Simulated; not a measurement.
Entries from a set of simulations; values are calculated unless marked as measured.

```
The 3-layer 2H-MoSe2 (2H stacking) between two gates
1.0
     3.27877    0.00000    0.00000
    -1.63938    2.83949    0.00000
     0.00000    0.00000   62.89908
Se Mo
6 3
Direct
  0.33333 0.66667 0.37202
  0.33333 0.66667 0.42529
  0.00000 0.00000 0.47339
  0.00000 0.00000 0.52661
  0.33333 0.66667 0.57471
  0.33333 0.66667 0.62798
  0.00000 0.00000 0.39866
  0.33333 0.66667 0.50000
  0.00000 0.00000 0.60134
# method: plane-wave DFT, PBE-D3(BJ), built-in PAW (and 1 further level or step)
# program: unnamed code
# settings of one run: cutoff 420 eV, 24×24×1 k-mesh, Fermi-Dirac occupations, smearing width 0.02585 eV, 3 layers, stack 3-layer 2H-MoSe2 (2H stacking), gates two, opposite, displacement field 0, PAW set soft 2, distance from the layer to a gate 4 Å
# cost: 8 runs, 52 min in all on 8 threads of Arm Neoverse V2, shared host (the runs of this entry)
# notes: The program’s warnings: xc potential rough in thin density. Spin-orbit coupling is left out, which matters for the bands of elements this heavy.
# gap with uncharged gates: 0.928 eV
# electrostatic distance between the gates: 7.45 Å
# geometric distance between the gates: 24.1 Å
# gap at 4.34 V/nm: 0.698 eV
```

[Logs are printed without paths, hosts, clocks, repeated set-up lines and the standing remarks that a program may print on its own settings, such as how far it seeks lower states.]

[Hosts, paths, dates, database ids (printed as entryN), source tags and the programs' standing remarks are cut or masked in the printed files.]

[Maps of the electrostatic potential energy from the program leave out the sawtooth potential of an applied field or a dipole correction, so their vacuum need not be flat; planar profiles and work functions include it.]
